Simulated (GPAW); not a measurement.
# Cl/Cu(100): work function by functional and basis, part 2 of 2

How far do functional and basis move the work function of Cl/Cu(100)?

GPAW 26.7.0; GPAW, PAW setups; slab in vacuum, relaxation (the session's first sound run).

So far, upper work function (eV): step 2 (relaxation, PBE, GPAW) 5.52; step 5 (self-consistent run: xc = "vdW-DF2", GPAW, PAW setups, GPAW) 5.94; step 6 (self-consistent run: xc = "LDA") 5.79; step 7 (OptPBE vdW: xc = "optPBE-vdW", GPAW, PAW setups, GPAW) 5.74; step 8 (self-consistent run: xc = "RPBE") 5.41.

### 9. Real-space grid: mode = "fd"

A real-space grid is a second complete basis, so it checks the plane-wave result.

Input file run.py:

```python
import json
import numpy as np
from ase import Atoms
from gpaw import GPAW

slab = Atoms(
    ['Cu', 'Cu', 'Cu', 'Cu', 'Cl'],
    positions=[
        [1.27633, 1.27633, 7.00000],
        [0.00000, 0.00000, 8.80500],
        [1.27633, 1.27633, 10.66377],
        [-0.00000, 0.00000, 12.46118],
        [1.27633, 1.27633, 14.91650]],
    cell=[[2.55266, 0.0, 0.0], [0.0, 2.55266, 0.0], [0.0, 0.0, 21.0122]],
    pbc=[True, True, False])

slab.calc = GPAW(mode='fd', h=0.18, xc='PBE', kpts={'size': (12, 12, 1), 'gamma': True},
                 occupations={'name': 'fermi-dirac', 'width': 0.1}, nbands='160%',
                 convergence={'density': 1e-05}, maxiter=200,
                 poissonsolver={'dipolelayer': 'xy'},
                 symmetry={'tolerance': 1e-3}, txt='slab.txt')
result = {}
energy = slab.get_potential_energy()
fermi = slab.calc.get_fermi_level()
v = slab.calc.get_electrostatic_potential().mean((0, 1)) - fermi
n = slab.calc.get_pseudo_density().mean((0, 1))
L = slab.cell[2, 2]
z = np.arange(len(v)) * L / len(v)
low, high = slab.positions[:, 2].min(), slab.positions[:, 2].max()
below, above = np.interp([low - 4.8, high + 4.8], z, v)
slopes = [np.interp(x, z, np.gradient(v, z)) for x in (low - 4.8, high + 4.8)]
eps = np.array([[slab.calc.get_eigenvalues(k, s) for k in range(len(slab.calc.get_ibz_k_points()))]
                for s in range(slab.calc.get_number_of_spins())]) - fermi
top, bottom = eps[eps < 0].max(), eps[eps > 0].min()
dipole = slab.get_dipole_moment()[2]
print(f'energy {energy:.4f} eV, Fermi level {fermi:.4f} eV, dipole {dipole:.5f} e A')
print(f'potential 4.8 A off the faces, from the Fermi level: lower {below:.4f} eV, upper {above:.4f} eV')
print(f'slope of the potential there: lower {slopes[0]:.5f}, upper {slopes[1]:.5f} eV/A')
print(f'nearest levels on the mesh: {top:.4f} and {bottom:.4f} eV')
print('magnetic moment', round(slab.get_magnetic_moment(), 3))
result.update(energy=energy, fermi=fermi, dipole=dipole, below=below, above=above, slopes=slopes, edges=[top, bottom],
              z=z.tolist(), v=v.tolist(), n=n.tolist(), positions=slab.positions.tolist(),
              forces=slab.get_forces(apply_constraint=False).tolist(), moments=slab.get_magnetic_moments().tolist())
json.dump(result, open('result.json', 'w'))
```

The run is started by

```
$ OMP_NUM_THREADS=1 OPENBLAS_NUM_THREADS=1 python run.py
```

What it wrote:

```text
energy -15.3212 eV, Fermi level -4.9826 eV, dipole -0.03870 e A
potential 4.8 A off the faces, from the Fermi level: lower 4.4451 eV, upper 5.5199 eV
slope of the potential there: lower -0.00037, upper 0.00003 eV/A
nearest levels on the mesh: -0.0308 and 0.1143 eV
magnetic moment 0.0
```

The job ended after 11 min (1 thread of Arm Neoverse V1, shared host; peak memory 0.96 GiB).

This step gave:

```yaml
dipole_along_the_normal: -0.03870 e·Å
levels_nearest_the_fermi_level_on_the_mesh: -0.03084, 0.1143 eV from the Fermi level
upper_work_function: 5.520 eV
lower_work_function: 4.445 eV
```

The upper face's work function is 5.520 eV, against 5.523 eV in the first plane-wave PBE run at this geometry.

### 10. Atomic orbitals: mode = "lcao"

Atom-centred orbitals end a few angstrom from the surface, which tests how much the density's tail matters.

Changes to run.py since step 9:

```diff
@@ -16,4 +16,4 @@
 
-slab.calc = GPAW(mode='fd', h=0.18, xc='PBE', kpts={'size': (12, 12, 1), 'gamma': True},
-                 occupations={'name': 'fermi-dirac', 'width': 0.1}, nbands='160%',
+slab.calc = GPAW(mode='lcao', basis='dzp', h=0.18, xc='PBE', kpts={'size': (12, 12, 1), 'gamma': True},
+                 occupations={'name': 'fermi-dirac', 'width': 0.1}, nbands='120%',
                  convergence={'density': 1e-05}, maxiter=200,
```

What it wrote:

```text
energy -13.8974 eV, Fermi level -4.7211 eV, dipole -0.04272 e A
potential 4.8 A off the faces, from the Fermi level: lower 4.1279 eV, upper 5.3143 eV
slope of the potential there: lower 0.00000, upper 0.00000 eV/A
nearest levels on the mesh: -0.0633 and 0.1132 eV
magnetic moment 0.0
```

Elapsed: 4.4 min, on 1 thread; peak memory 0.3 GiB.

Numbers from this step:

| Item | Value |
| --- | --- |
| dipole along the normal | -0.04272 e·Å |
| levels nearest the Fermi level on the mesh | -0.06330, 0.1132 eV from the Fermi level |
| upper work function | 5.314 eV |
| lower work function | 4.128 eV |

The upper face's work function is 5.314 eV, against 5.523 eV in the first plane-wave PBE run at this geometry.

### 11. The ladder

Times are for 1 thread of Arm Neoverse V1, shared host. Results by setting:

```csv
no.,run,upper work function (eV),lower work function (eV),time,memory (GiB)
1,pw,5.523,4.455,1.8 min,0.21
2,revPBE,5.416,4.297,2 min,0.21
3,vdW DF2,5.940,4.819,2 min,0.29
4,LDA,5.788,4.819,92 s,0.21
5,optPBE vdW,5.741,4.606,2.4 min,0.29
6,RPBE,5.414,4.272,2 min,0.21
7,fd,5.520,4.445,11 min,0.96
8,lcao,5.314,4.128,4.4 min,0.3
```

### 12. Side by side

Results and costs are gathered.

This step: comparison of work functions, dipole and cost (GPAW 26.7.0).

Ladder, by row:

```csv
step,code,"work function, upper (eV)","work function, lower (eV)",dipole (e Å),wall time (s),peak memory (GiB),threads
pw,GPAW,5.523,4.455,-0.03847,110.2,0.21,1
revPBE,GPAW,5.416,4.297,-0.04029,118.6,0.21,1
vdW-DF2,GPAW,5.94,4.819,-0.04035,121.2,0.29,1
LDA,GPAW,5.788,4.819,-0.03491,91.91,0.21,1
optPBE-vdW,GPAW,5.741,4.606,-0.04088,142.1,0.29,1
RPBE,GPAW,5.414,4.272,-0.04115,117.1,0.21,1
fd,GPAW,5.52,4.445,-0.0387,683.1,0.96,1
lcao,GPAW,5.314,4.128,-0.04272,264.3,0.3,1
```

### 13. A changed run

One more run, with changed settings.

This step: GPAW, PAW setups; slab in vacuum (GPAW 26.7.0).

Changes to run.py since step 10:

```diff
@@ -3,3 +3,3 @@
 from ase import Atoms
-from gpaw import GPAW
+from gpaw import GPAW, PW
 
@@ -16,5 +16,5 @@
 
-slab.calc = GPAW(mode='lcao', basis='dzp', h=0.18, xc='PBE', kpts={'size': (12, 12, 1), 'gamma': True},
-                 occupations={'name': 'fermi-dirac', 'width': 0.1}, nbands='120%',
-                 convergence={'density': 1e-05}, maxiter=200,
+slab.calc = GPAW(mode=PW(60), xc='PBE', kpts={'size': (12, 12, 1), 'gamma': True},
+                 occupations={'name': 'fermi-dirac', 'width': 0.1}, nbands='160%',
+                 convergence={'density': 1e-05}, maxiter=75,
                  poissonsolver={'dipolelayer': 'xy'},
```

What it wrote:

```text
energy 2012.2071 eV, Fermi level 8.9799 eV, dipole -0.07671 e A
potential 4.8 A off the faces, from the Fermi level: lower 6.7865 eV, upper 9.3578 eV
slope of the potential there: lower -0.59816, upper 0.40289 eV/A
nearest levels on the mesh: -0.0297 and 0.0230 eV
magnetic moment 0.0
```

Wall time 49 s (1 thread); peak memory 0.12 GiB.

The run finished. A setting was moved off its sound value on purpose, so it serves as a test and not as the result.

The fault put into the input: a cutoff far too low (ecut = 60).

The two runs compared:

```csv
quantity,this run,sound run,difference
dipole along the normal (e·Å),-0.076710,-0.038473,-0.0382
```

One result that differs is the dipole along the normal, -0.0767 e·Å against -0.0385 e·Å.

### 14. Results

```yaml
work_function_upper_and_lower_face: 5.523 and 4.455 eV
dipole_along_the_normal: -0.0385 e Å
```

What this shows: With plane waves and PBE the work function is 5.52 eV on the upper face and 4.45 eV on the lower. The two faces differ by 1.1 eV, the step that the slab's dipole makes (e p/(ε0 A) gives 1.1 eV), so the dipole layer is needed. Over the sound runs of the table the upper face's work function spans 5.314 (lcao) to 5.940 eV (vdW-DF2). Atomic orbitals miss the plane-wave value by -0.21 eV, since they describe the tail of the density in the vacuum poorly. The cell of 6.52 Å² holds one Cl, started on one chosen site; other sites and coverages weren't tried. The in-plane lattice was kept as typed, which isn't the functional's own and leaves some strain; spin-orbit coupling and temperature are left out.

[Logs are printed without paths, hosts, clocks, repeated set-up lines and the standing remarks that a program may print on its own settings, such as how far it seeks lower states.]

[Hosts, paths, dates, database ids (printed as entryN), source tags and the programs' standing remarks are cut or masked in the printed files.]
